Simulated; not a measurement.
# Calculated records

```cif
data_rbsc2p2
_symmetry_space_group_name_H-M 'I4/mmm'
_symmetry_Int_Tables_number 139
_cell_length_a 4.6122
_cell_length_b 4.6122
_cell_length_c 13.9650
_cell_angle_alpha 90.000
_cell_angle_beta 90.000
_cell_angle_gamma 90.000
_cell_volume 297.07
loop_
_atom_site_label
_atom_site_type_symbol
_atom_site_symmetry_multiplicity
_atom_site_Wyckoff_symbol
_atom_site_fract_x
_atom_site_fract_y
_atom_site_fract_z
_atom_site_occupancy
Rb1 Rb 2 a 0.00000 0.00000 0.00000 1
Sc1 Sc 4 d 0.50000 0.00000 0.25000 1
P1 P 4 e 0.50000 0.50000 0.16506 1
_calc_subject 'RbSc2P2, from a guessed structure to a relaxed one'
_calc_method 'DFT, PBE, plane-wave PAW, files of the set soft_1, scalar-relativistic, no spin, cell and ions relaxed at zero pressure; PAW set soft_1 (and 1 further level or step)'
_calc_program 'unnamed code'
_calc_settings_of_one_run 'cutoff 420 eV, 9×9×9 k-mesh, Fermi-Dirac occupations, smearing width 0.05 eV, PAW set soft 1'
_calc_cost '2 runs, 46 s in all on 4 threads of Arm Neoverse V1, shared host (the runs of this entry)'
_calc_notes 'Bands cross the Fermi level, so it is a metal or semimetal at this level. The electron count is odd, which forces that without spin polarisation or a larger cell.'
_calc_space_group_relaxed 'I4/mmm'
_calc_conventional_cell 'a = 4.612, b = 4.612, c = 13.965 Å; α = 90.0°, β = 90.0°, γ = 90.0°'
_calc_volume_per_atom '29.71 Å³ (guess 23.76)'
```

[Logs are printed without paths, hosts, clocks, repeated set-up lines and the standing remarks that a program may print on its own settings, such as how far it seeks lower states.]

[Hosts, paths, dates, database ids (printed as entryN), source tags and the programs' standing remarks are cut or masked in the printed files.]
